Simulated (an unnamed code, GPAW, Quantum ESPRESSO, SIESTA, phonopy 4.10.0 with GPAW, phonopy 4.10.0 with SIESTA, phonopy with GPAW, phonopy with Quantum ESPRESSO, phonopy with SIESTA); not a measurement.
# NaBeBr3 (Pm-3m): modes at Γ in several programs, part 2 of 2

Wanted: relaxed cell and Γ modes of NaBeBr3 (Pm-3m), from more than one program.

Quantum ESPRESSO 7.5; DFT LDA, plane waves, GBRV ultrasoft pseudopotentials (first level; the others are named where they enter).

So far, highest optical zone-centre mode (no LO-TO term) (cm⁻¹): step 5 (force constants by phonopy, Quantum ESPRESSO LDA (own cell)) 133.

The structure was built from a prototype and need not be the compound's stable phase.

## 7. Displaced cells, SIESTA LDA DZP (own cell)

Level of this step: DFT LDA, numerical atomic orbitals (DZP), PseudoDojo norm-conserving pseudopotentials converted to PSML (SIESTA).

forces.py

```python
import os
import numpy as np
from ase.io import read, write
from ase.units import Rydberg
from ase.calculators.siesta import Siesta
from ase.calculators.siesta.parameters import Species
from glob import glob

def calculator(label):
    return Siesta(label='siesta', directory=label, command='mpirun -n 4 siesta < PREFIX.fdf > PREFIX.out', xc='PW92', basis_set='DZP',
                  energy_shift=0.002 * Rydberg, mesh_cutoff=800 * Rydberg, spin='non-polarized', pseudo_path=os.path.abspath('pseudo'), symlink_pseudos=True,
                  species=[Species(symbol=e, basis_set='DZP', pseudopotential=e + '.psml') for e in ['Na', 'Be', 'Br']],
                  fdf_arguments={'kgrid.MonkhorstPack': ['6 0 0 0.0', '0 6 0 0.0', '0 0 6 0.0'], 'SCF.DM.Tolerance': 1e-6, 'MaxSCFIterations': 200, 'SCF.MustConverge': True,
                                 'ElectronicTemperature': '0.01 eV', 'SCF.Mixer.Weight': 0.2, 'SCF.Mixer.History': 8, 'Diag.ParallelOverK': True, 'PAO.Polarization.NonPerturbative': True,
                                 'Grid.CellSampling': ['0.5 0.5 0.0', '0.5 0.0 0.5', '0.0 0.5 0.5']})

forces = []
for name in sorted(glob('POSCAR-*')):
    atoms = read(name, format='vasp')
    atoms.calc = calculator(name.replace('POSCAR', 'disp'))
    forces.append(atoms.get_forces())
    print(name, 'energy', round(atoms.get_potential_energy(), 6), 'eV  largest force', round(float(abs(forces[-1]).max()), 5), 'eV/A', flush=True)
np.save('forces.npy', np.array(forces))
```

POSCAR

```
Na Be Br
 1.0000000000000000
     4.8112478999999997    0.0000000000000000    0.0000000000000000
     0.0000000000000000    4.8112478999999997    0.0000000000000000
     0.0000000000000000    0.0000000000000000    4.8112478999999997
 Na  Be  Br 
   1   1   3
Direct
  0.0000000000000000  0.0000000000000000  0.0000000000000000
  0.5000000000000000  0.5000000000000000  0.5000000000000000
  0.5000000000000000  0.5000000000000000  0.0000000000000000
  0.5000000000000000  0.0000000000000000  0.5000000000000000
  0.0000000000000000  0.5000000000000000  0.5000000000000000
```

displace.py

```python
import phonopy
from phonopy.interface.calculator import read_crystal_structure, write_supercells_with_displacements

cell, info = read_crystal_structure('POSCAR', interface_mode='vasp')
ph = phonopy.Phonopy(cell, supercell_matrix=[1, 1, 1], primitive_matrix='P')
ph.generate_displacements(distance=0.02)
write_supercells_with_displacements('vasp', ph.supercell, ph.supercells_with_displacements)
ph.save('phonopy_disp.yaml')
print(len(ph.supercells_with_displacements), 'displaced supercells of', len(ph.supercell), 'atoms')
```

Started as:

```console
python displace.py
python forces.py
```

The program printed:

```text
POSCAR-001 energy -2909.268309 eV  largest force 0.00265 eV/A
POSCAR-002 energy -2909.268664 eV  largest force 0.03809 eV/A
POSCAR-003 energy -2909.267815 eV  largest force 0.05161 eV/A
```

Worked out from the results:

```
net force left over, by displaced cell : 1.00e-5, 4.00e-5, 3.00e-5 eV/Å
```

The largest force components lie between 0.0027 and 0.052 eV/Å; forces this small want a tight SCF.

## 8. From forces to phonons, SIESTA LDA DZP (own cell)

phonons.py

```python
import numpy as np
import phonopy

ph = phonopy.load('phonopy_disp.yaml', produce_fc=False, is_nac=False)
f = np.load('forces.npy')
ph.forces = f - f.mean(axis=1, keepdims=True)
ph.produce_force_constants()
ph.symmetrize_force_constants()
ph.run_qpoints([[0, 0, 0]])
print('THz', np.round(ph.qpoints.frequencies[0], 3))
ph.set_irreps([0, 0, 0], degeneracy_tolerance=0.05)
ph.show_irreps()
```

Started as:

```console
python phonons.py
```

The program printed:

```text
THz [-7.335 -7.335 -7.335 -1.261 -1.261 -1.261 -0.    -0.     0.     1.228
  1.228  1.228  4.268  4.268  4.268]

-------------------------------
  Irreducible representations
-------------------------------
q-point: [0. 0. 0.]
Point group: m-3m
Point group at q-point: m-3m

Original rotation matrices:

     1         2         3         4         5         6
 --------  --------  --------  --------  --------  --------
  1  0  0  -1  0  0   0 -1  0   0  1  0  -1  0  0   1  0  0
  0  1  0   0 -1  0   1  0  0  -1  0  0   0 -1  0   0  1  0
  0  0  1   0  0 -1   0  0  1   0  0 -1   0  0  1   0  0 -1

     7         8         9        10        11        12
 --------  --------  --------  --------  --------  --------
  0  1  0   0 -1  0   1  0  0  -1  0  0   0 -1  0   0  1  0
 -1  0  0   1  0  0   0 -1  0   0  1  0  -1  0  0   1  0  0
  0  0  1   0  0 -1   0  0 -1   0  0  1   0  0 -1   0  0  1

    13        14        15        16        17        18
 --------  --------  --------  --------  --------  --------
 -1  0  0   1  0  0   0  1  0   0 -1  0   0  0  1   0  0 -1
  0  1  0   0 -1  0   1  0  0  -1  0  0   1  0  0  -1  0  0
  0  0 -1   0  0  1   0  0 -1   0  0  1   0  1  0   0 -1  0

    19        20        21        22        23        24
 --------  --------  --------  --------  --------  --------
  0  0  1   0  0 -1   0  0  1   0  0 -1   0  0  1   0  0 -1
  0 -1  0   0  1  0  -1  0  0   1  0  0   0  1  0   0 -1  0
  1  0  0  -1  0  0   0 -1  0   0  1  0  -1  0  0   1  0  0

    25        26        27        28        29        30
 --------  --------  --------  --------  --------  --------
  0  0 -1   0  0  1   0  0 -1   0  0  1   0  0 -1   0  0  1
  1  0  0  -1  0  0   0 -1  0   0  1  0  -1  0  0   1  0  0
  0 -1  0   0  1  0  -1  0  0   1  0  0   0  1  0   0 -1  0

    31        32        33        34        35        36
 --------  --------  --------  --------  --------  --------
  0  0 -1   0  0  1   0  1  0   0 -1  0   1  0  0  -1  0  0
[...]
37        38        39        40        41        42
 --------  --------  --------  --------  --------  --------
[...]
43        44        45        46        47        48
 --------  --------  --------  --------  --------  --------
[...]
Transformation matrix:

 1.000  0.000  0.000
 0.000  1.000  0.000
 0.000  0.000  1.000

Rotation matrices after transformation matrix:

     E         i        C4        S4       C4^2       sgh
 --------  --------  --------  --------  --------  --------
[...]
C4        S4       C4^2       sgh       C2        sgd
 --------  --------  --------  --------  --------  --------
[...]
C4^2       sgh       C2        sgd       C3        S6
 --------  --------  --------  --------  --------  --------
[...]
C2        sgd       C3        S6        C4        S4
 --------  --------  --------  --------  --------  --------
[...]
C3        S6        C2        sgd       C3        S6
 --------  --------  --------  --------  --------  --------
[...]
C4        S4        C3        S6        C4        S4
 --------  --------  --------  --------  --------  --------
[...]
0  1  0   0 -1  0   0  0  1   0  0 -1   0  0  1   0  0 -1
  1  0  0  -1  0  0   1  0  0  -1  0  0   0 -1  0   0  1  0

    C3        S6        C2        sgd       C3        S6
 --------  --------  --------  --------  --------  --------
  0 -1  0   0  1  0  -1  0  0   1  0  0   0 -1  0   0  1  0
  0  0  1   0  0 -1   0  0  1   0  0 -1   0  0 -1   0  0  1
 -1  0  0   1  0  0   0  1  0   0 -1  0   1  0  0  -1  0  0

    C2        sgd       C3        S6        C4        S4
 --------  --------  --------  --------  --------  --------
 -1  0  0   1  0  0   0  1  0   0 -1  0   1  0  0  -1  0  0
  0  0 -1   0  0  1   0  0 -1   0  0  1   0  0 -1   0  0  1
  0 -1  0   0  1  0  -1  0  0   1  0  0   0  1  0   0 -1  0

Character table:

  1 (  -7.335): T1u
    ( 3,   0.0) ( 3, 180.0) ( 1,   0.0) ( 1, 180.0) ( 1, 180.0) ( 1,   0.0)
    ( 1,   0.0) ( 1, 180.0) ( 1, 180.0) ( 1,   0.0) ( 1, 180.0) ( 1,   0.0)
    ( 1, 180.0) ( 1,   0.0) ( 1, 180.0) ( 1,   0.0) ( 0,   0.0) ( 0,   0.0)
    ( 1, 180.0) ( 1,   0.0) ( 0,   0.0) ( 0,   0.0) ( 1,   0.0) ( 1, 180.0)
    ( 0,   0.0) ( 0,   0.0) ( 1, 180.0) ( 1,   0.0) ( 0,   0.0) ( 0,   0.0)
    ( 1,   0.0) ( 1, 180.0) ( 0,   0.0) ( 0,   0.0) ( 1,   0.0) ( 1, 180.0)
    ( 0,   0.0) ( 0,   0.0) ( 1, 180.0) ( 1,   0.0) ( 0,   0.0) ( 0,   0.0)
    ( 1, 180.0) ( 1,   0.0) ( 0,   0.0) ( 0,   0.0) ( 1,   0.0) ( 1, 180.0)

  4 (  -1.261): T1u
    ( 3,   0.0) ( 3, 180.0) ( 1,   0.0) ( 1, 180.0) ( 1, 180.0) ( 1,   0.0)
    ( 1,   0.0) ( 1, 180.0) ( 1, 180.0) ( 1,   0.0) ( 1, 180.0) ( 1,   0.0)
    ( 1, 180.0) ( 1,   0.0) ( 1, 180.0) ( 1,   0.0) ( 0,   0.0) ( 0,   0.0)
    ( 1, 180.0) ( 1,   0.0) ( 0,   0.0) ( 0,   0.0) ( 1,   0.0) ( 1, 180.0)
    ( 0,   0.0) ( 0,   0.0) ( 1, 180.0) ( 1,   0.0) ( 0,   0.0) ( 0,   0.0)
    ( 1,   0.0) ( 1, 180.0) ( 0,   0.0) ( 0,   0.0) ( 1,   0.0) ( 1, 180.0)
    ( 0,   0.0) ( 0,   0.0) ( 1, 180.0) ( 1,   0.0) ( 0,   0.0) ( 0,   0.0)
    ( 1, 180.0) ( 1,   0.0) ( 0,   0.0) ( 0,   0.0) ( 1,   0.0) ( 1, 180.0)

  7 (  -0.000): T1u
[...]
10 (   1.228): T2u
[...]
13 (   4.268): T1u
    ( 3,   0.0) ( 3, 180.0) ( 1,   0.0) ( 1, 180.0) ( 1, 180.0) ( 1,   0.0)
    ( 1,   0.0) ( 1, 180.0) ( 1, 180.0) ( 1,   0.0) ( 1, 180.0) ( 1,   0.0)
    ( 1, 180.0) ( 1,   0.0) ( 1, 180.0) ( 1,   0.0) ( 0,   0.0) ( 0,   0.0)
    ( 1, 180.0) ( 1,   0.0) ( 0,   0.0) ( 0,   0.0) ( 1,   0.0) ( 1, 180.0)
    ( 0,   0.0) ( 0,   0.0) ( 1, 180.0) ( 1,   0.0) ( 0,   0.0) ( 0,   0.0)
    ( 1,   0.0) ( 1, 180.0) ( 0,   0.0) ( 0,   0.0) ( 1,   0.0) ( 1, 180.0)
    ( 0,   0.0) ( 0,   0.0) ( 1, 180.0) ( 1,   0.0) ( 0,   0.0) ( 0,   0.0)
    ( 1, 180.0) ( 1,   0.0) ( 0,   0.0) ( 0,   0.0) ( 1,   0.0) ( 1, 180.0)
```

Numbers from this step:

| Property | Result |
| --- | --- |
| highest optical zone-centre mode (no LO-TO term) | 142.4 cm⁻¹ |
| lowest optical zone-centre mode | -244.7 cm⁻¹ |

No LO-TO term; unit eigenvectors of the mass-weighted matrix. The modes at Γ (shares of kinetic energy by element, %) (negative means imaginary):

| mode | frequency (cm⁻¹) | symmetry | Na % | Be % | Br % |
| --- | --- | --- | --- | --- | --- |
| 1 | -244.7 | T1u | 0 | 96 | 4 |
| 2 | -244.7 | T1u | 0 | 96 | 4 |
| 3 | -244.7 | T1u | 0 | 96 | 4 |
| 4 | -42.0 | T1u | 91 | 0 | 8 |
| 5 | -42.0 | T1u | 91 | 0 | 8 |
| 6 | -42.0 | T1u | 91 | 0 | 8 |
| 7 | 0.0 | T1u | 8 | 3 | 88 |
| 8 | 0.0 | T1u | 8 | 3 | 88 |
| 9 | 0.0 | T1u | 8 | 3 | 88 |
| 10 | 41.0 | T2u | 0 | 0 | 100 |
| 11 | 41.0 | T2u | 0 | 0 | 100 |
| 12 | 41.0 | T2u | 0 | 0 | 100 |
| 13 | 142.4 | T1u | 0 | 0 | 100 |
| 14 | 142.4 | T1u | 0 | 0 | 100 |
| 15 | 142.4 | T1u | 0 | 0 | 100 |

Displacements in mode 1 (-244.7 cm⁻¹), the largest set to 1:
```
Na1  0.00  0.00  0.01
Be2  0.00  0.11  1.00
Br3  0.00  0.00 -0.05
Br4  0.00 -0.01 -0.03
Br5  0.00  0.00 -0.03
```

Displacements in mode 13 (142.4 cm⁻¹), the largest set to 1:
```
Na1  0.00  0.04 -0.12
Be2  0.00 -0.05  0.14
Br3  0.00  0.16  1.00
Br4  0.00 -0.33 -0.49
Br5  0.00  0.16 -0.49
```

The highest optical mode goes from 133 cm⁻¹ in the first level to 142 cm⁻¹, in a cell 0.4 % smaller, far more than the cell should explain.

## 9. Side by side: Quantum ESPRESSO LDA GBRV ultrasoft 45 (own cell) and SIESTA LDA DZP (own cell)

Both runs label their modes, so like is set beside like.

Numbers from this step:

```yaml
root_mean_square_difference: 12.89 cm⁻¹
largest_difference: 20.6 cm⁻¹
```

Optical modes, paired by symmetry label. Frequencies side by side, by row:

| q (reciprocal lattice) | mode | Quantum ESPRESSO LDA GBRV ultrasoft 45 (own cell) (cm⁻¹) | SIESTA LDA DZP (own cell) (cm⁻¹) |
| --- | --- | --- | --- |
| 0 0 0 | 1 | -265.3 | -244.7 |
| 0 0 0 | 2 | -265.3 | -244.7 |
| 0 0 0 | 3 | -265.3 | -244.7 |
| 0 0 0 | 4 | -52.68 | -42.05 |
| 0 0 0 | 5 | -52.68 | -42.05 |
| 0 0 0 | 6 | -52.68 | -42.05 |
| 0 0 0 | 10 | 34.12 | 40.97 |
| 0 0 0 | 11 | 34.12 | 40.97 |
| 0 0 0 | 12 | 34.12 | 40.97 |
| 0 0 0 | 13 | 133.4 | 142.4 |
| 0 0 0 | 14 | 133.4 | 142.4 |
| 0 0 0 | 15 | 133.4 | 142.4 |

The largest difference on the solved modes is 20.6 cm⁻¹, 7.8 % of the first level's largest frequency in size, on a mode that goes from 265i to 245i cm⁻¹.

## 10. Forces on displaced atoms, GPAW LDA dzp

Atomic orbitals (dzp) on a grid make a smaller and less complete basis than plane waves.

This step: DFT LDA, scalar-relativistic, numerical atomic orbitals (dzp), GPAW PAW setups (GPAW 26.7.0).

forces.py

```python
import os
import numpy as np
from ase.io import read, write
from gpaw import GPAW, FermiDirac
from glob import glob
from ase.parallel import parprint, world

def calculator(label):
    return GPAW(mode='lcao', basis='dzp', h=0.14, xc='LDA', kpts={'size': (6, 6, 6), 'gamma': True},
                occupations=FermiDirac(0.01), convergence={'density': 1e-7}, maxiter=200, txt=label + '.txt')

forces = []
for name in sorted(glob('POSCAR-*')):
    atoms = read(name, format='vasp')
    atoms.calc = calculator(name.replace('POSCAR', 'disp'))
    forces.append(atoms.get_forces())
    parprint(name, 'energy', round(atoms.get_potential_energy(), 6), 'eV  largest force', round(float(abs(forces[-1]).max()), 5), 'eV/A', flush=True)
if world.rank == 0:
    np.save('forces.npy', np.array(forces))
```

POSCAR

```
Na Be Br
 1.0000000000000000
     4.8178136000000009    0.0000000000000000    0.0000000000000000
     0.0000000000000000    4.8178136000000009    0.0000000000000000
     0.0000000000000000    0.0000000000000000    4.8178136000000009
 Na  Be  Br 
   1   1   3
Direct
  0.0000000000000000  0.0000000000000000  0.0000000000000000
  0.5000000000000000  0.5000000000000000  0.5000000000000000
  0.5000000000000000  0.5000000000000000  0.0000000000000000
  0.5000000000000000  0.0000000000000000  0.5000000000000000
  0.0000000000000000  0.5000000000000000  0.5000000000000000
```

displace.py is that of step 7.

Started as:

```console
python displace.py
mpirun -n 4 gpaw python forces.py
```

The program printed:

```text
POSCAR-001 energy -15.599619 eV  largest force 0.00426 eV/A
POSCAR-002 energy -15.59984 eV  largest force 0.02895 eV/A
POSCAR-003 energy -15.599195 eV  largest force 0.05528 eV/A
```

Numbers from this step:

```yaml
net_force_left_over_by_displaced_cell: 4.30e-4, 0.00284, 0.0031 eV/Å
```

The largest force components lie between 0.0043 and 0.055 eV/Å; forces this small want a tight SCF.

## 11. Force constants by phonopy, GPAW LDA dzp

phonons.py is that of step 8.

Started as:

```console
python phonons.py
```

The program printed:

```text
THz [-6.629 -6.629 -6.629 -1.557 -1.557 -1.557 -0.684 -0.684 -0.684 -0.
  0.     0.     4.204  4.204  4.204]

-------------------------------
  Irreducible representations
-------------------------------
q-point: [0. 0. 0.]
Point group: m-3m
Point group at q-point: m-3m

Original rotation matrices:

     1         2         3         4         5         6
 --------  --------  --------  --------  --------  --------
  1  0  0  -1  0  0   0 -1  0   0  1  0  -1  0  0   1  0  0
  0  1  0   0 -1  0   1  0  0  -1  0  0   0 -1  0   0  1  0
  0  0  1   0  0 -1   0  0  1   0  0 -1   0  0  1   0  0 -1

     7         8         9        10        11        12
 --------  --------  --------  --------  --------  --------
[...]
13        14        15        16        17        18
 --------  --------  --------  --------  --------  --------
[...]
37        38        39        40        41        42
[...]
43        44        45        46        47        48
[...]
Transformation matrix:

 1.000  0.000  0.000
 0.000  1.000  0.000
[...]
C2        sgd       C3        S6        C4        S4
[...]
C3        S6        C2        sgd       C3        S6
[...]
C4        S4        C3        S6        C4        S4
[...]
C3        S6        C2        sgd       C3        S6
 --------  --------  --------  --------  --------  --------
[...]
C2        sgd       C3        S6        C4        S4
 --------  --------  --------  --------  --------  --------
[...]
0  0 -1   0  0  1   0  0 -1   0  0  1   0  0 -1   0  0  1
  0 -1  0   0  1  0  -1  0  0   1  0  0   0  1  0   0 -1  0

Character table:

  1 (  -6.629): T1u
    ( 3,   0.0) ( 3, 180.0) ( 1,   0.0) ( 1, 180.0) ( 1, 180.0) ( 1,   0.0)
    ( 1,   0.0) ( 1, 180.0) ( 1, 180.0) ( 1,   0.0) ( 1, 180.0) ( 1,   0.0)
    ( 1, 180.0) ( 1,   0.0) ( 1, 180.0) ( 1,   0.0) ( 0,   0.0) ( 0,   0.0)
[...]
4 (  -1.557): T1u
[...]
7 (  -0.684): T2u
[...]
10 (   0.000): T1u
[...]
13 (   4.204): T1u
[...]
( 0,   0.0) ( 0,   0.0) ( 1, 180.0) ( 1,   0.0) ( 0,   0.0) ( 0,   0.0)
    ( 1, 180.0) ( 1,   0.0) ( 0,   0.0) ( 0,   0.0) ( 1,   0.0) ( 1, 180.0)
```

Worked out from the results:

```
highest optical zone-centre mode (no LO-TO term) : 140.2 cm⁻¹
lowest optical zone-centre mode                  : -221.1 cm⁻¹
```

No LO-TO term; unit eigenvectors of the mass-weighted matrix. Modes at Γ, with each element's share of the kinetic energy (negative means imaginary):

| mode | frequency (cm⁻¹) | symmetry | Na % | Be % | Br % |
| --- | --- | --- | --- | --- | --- |
| 1 | -221.1 | T1u | 0 | 94 | 5 |
| 2 | -221.1 | T1u | 0 | 94 | 5 |
| 3 | -221.1 | T1u | 0 | 94 | 5 |
| 4 | -51.9 | T1u | 91 | 2 | 7 |
| 5 | -51.9 | T1u | 91 | 2 | 7 |
| 6 | -51.9 | T1u | 91 | 2 | 7 |
| 7 | -22.8 | T2u | 0 | 0 | 100 |
| 8 | -22.8 | T2u | 0 | 0 | 100 |
| 9 | -22.8 | T2u | 0 | 0 | 100 |
| 10 | 0.0 | T1u | 8 | 3 | 88 |
| 11 | 0.0 | T1u | 8 | 3 | 88 |
| 12 | 0.0 | T1u | 8 | 3 | 88 |
| 13 | 140.2 | T1u | 0 | 1 | 99 |
| 14 | 140.2 | T1u | 0 | 1 | 99 |
| 15 | 140.2 | T1u | 0 | 1 | 99 |

The highest optical mode goes from 133 cm⁻¹ in the first level to 140 cm⁻¹ in the same cell.

## 12. The two compared: Quantum ESPRESSO LDA GBRV ultrasoft 45 (own cell) and GPAW LDA dzp

Worked out from the results:

```
root-mean-square difference : 36.19 cm⁻¹
largest difference          : 56.95 cm⁻¹
```

Optical modes, paired by symmetry label. Frequencies side by side, by row:

| q (reciprocal lattice) | mode | Quantum ESPRESSO LDA GBRV ultrasoft 45 (own cell) (cm⁻¹) | GPAW LDA dzp (cm⁻¹) |
| --- | --- | --- | --- |
| 0 0 0 | 1 | -265.3 | -221.1 |
| 0 0 0 | 2 | -265.3 | -221.1 |
| 0 0 0 | 3 | -265.3 | -221.1 |
| 0 0 0 | 4 | -52.68 | -51.93 |
| 0 0 0 | 5 | -52.68 | -51.93 |
| 0 0 0 | 6 | -52.68 | -51.93 |
| 0 0 0 | 10 | 34.12 | -22.83 |
| 0 0 0 | 11 | 34.12 | -22.83 |
| 0 0 0 | 12 | 34.12 | -22.83 |
| 0 0 0 | 13 | 133.4 | 140.2 |
| 0 0 0 | 14 | 133.4 | 140.2 |
| 0 0 0 | 15 | 133.4 | 140.2 |

The largest difference on the solved modes is 57.0 cm⁻¹, 21 % of the first level's largest frequency in size, on a mode that goes from 34 to 23i cm⁻¹.

## 13. All levels side by side

Results are set side by side.

Optical modes at the zone centre, no LO-TO term. Levels:

| level | volume (Å³/atom) | highest (cm⁻¹) | median (cm⁻¹) | lowest optical (cm⁻¹) | imaginary modes |
| --- | --- | --- | --- | --- | --- |
| Quantum ESPRESSO LDA GBRV ultrasoft 45 (own cell) | 22.37 | 133.4 | -9.3 | -265.3 | 6 |
| SIESTA LDA DZP (own cell) | 22.27 | 142.4 | -0.5 | -244.7 | 6 |
| GPAW LDA dzp | 22.37 | 140.2 | -37.4 | -221.1 | 9 |

The highest mode spans 133.4 to 142.4 cm⁻¹ over the rows.

## 14. Outcome

| Quantity | Value |
| --- | --- |
| space group after relaxation | Pm-3m |
| highest and lowest optical mode, Quantum ESPRESSO LDA GBRV ultrasoft 45 (own cell) | 133 and -265 cm⁻¹ |
| highest and lowest optical mode, SIESTA LDA DZP (own cell) | 142 and -245 cm⁻¹ |
| highest and lowest optical mode, GPAW LDA dzp | 140 and -221 cm⁻¹ |
| highest optical zone-centre mode (no LO-TO term) (first level) | 133.4 cm⁻¹ |

In words: With Quantum ESPRESSO LDA the optical modes of NaBeBr3 at the zone centre run from 265i to 133 cm⁻¹, so the structure is a saddle point at this level. Without the LO-TO term the highest polar mode is the transverse one. In the first level's cell, GPAW LDA dzp misses Quantum ESPRESSO LDA GBRV ultrasoft 45 by 14 % of its largest frequency in size (root mean square). Each in its own relaxed cell, SIESTA LDA DZP misses Quantum ESPRESSO LDA GBRV ultrasoft 45 by 4.9 % of its largest frequency in size (root mean square). SIESTA LDA DZP (own cell) and GPAW LDA dzp stand 13 % apart by the same measure. Imaginary modes count as negative numbers here; near zero a small change of the force constants moves a frequency far, so these shares overstate differences in soft modes and another measure could rank the levels otherwise. Every level has imaginary modes at the zone centre, so this structure is a saddle point. No LO-TO term was added to the displaced-cell results, so polar modes near Γ lack their splitting. These are harmonic frequencies at zero temperature: anharmonic shifts and linewidths and thermal expansion are left out. The unnamed code's run uses PAW files made for PBE under another functional. The structure is a hypothetical one, built on a prototype.

[Host names and launcher messages were left out of these logs when they were recorded.]

[Logs are printed without paths, hosts, clocks, repeated set-up lines and the standing remarks that a program may print on its own settings, such as how far it seeks lower states.]

[Hosts, paths, dates, database ids (printed as entryN), source tags and the programs' standing remarks are cut or masked in the printed files.]
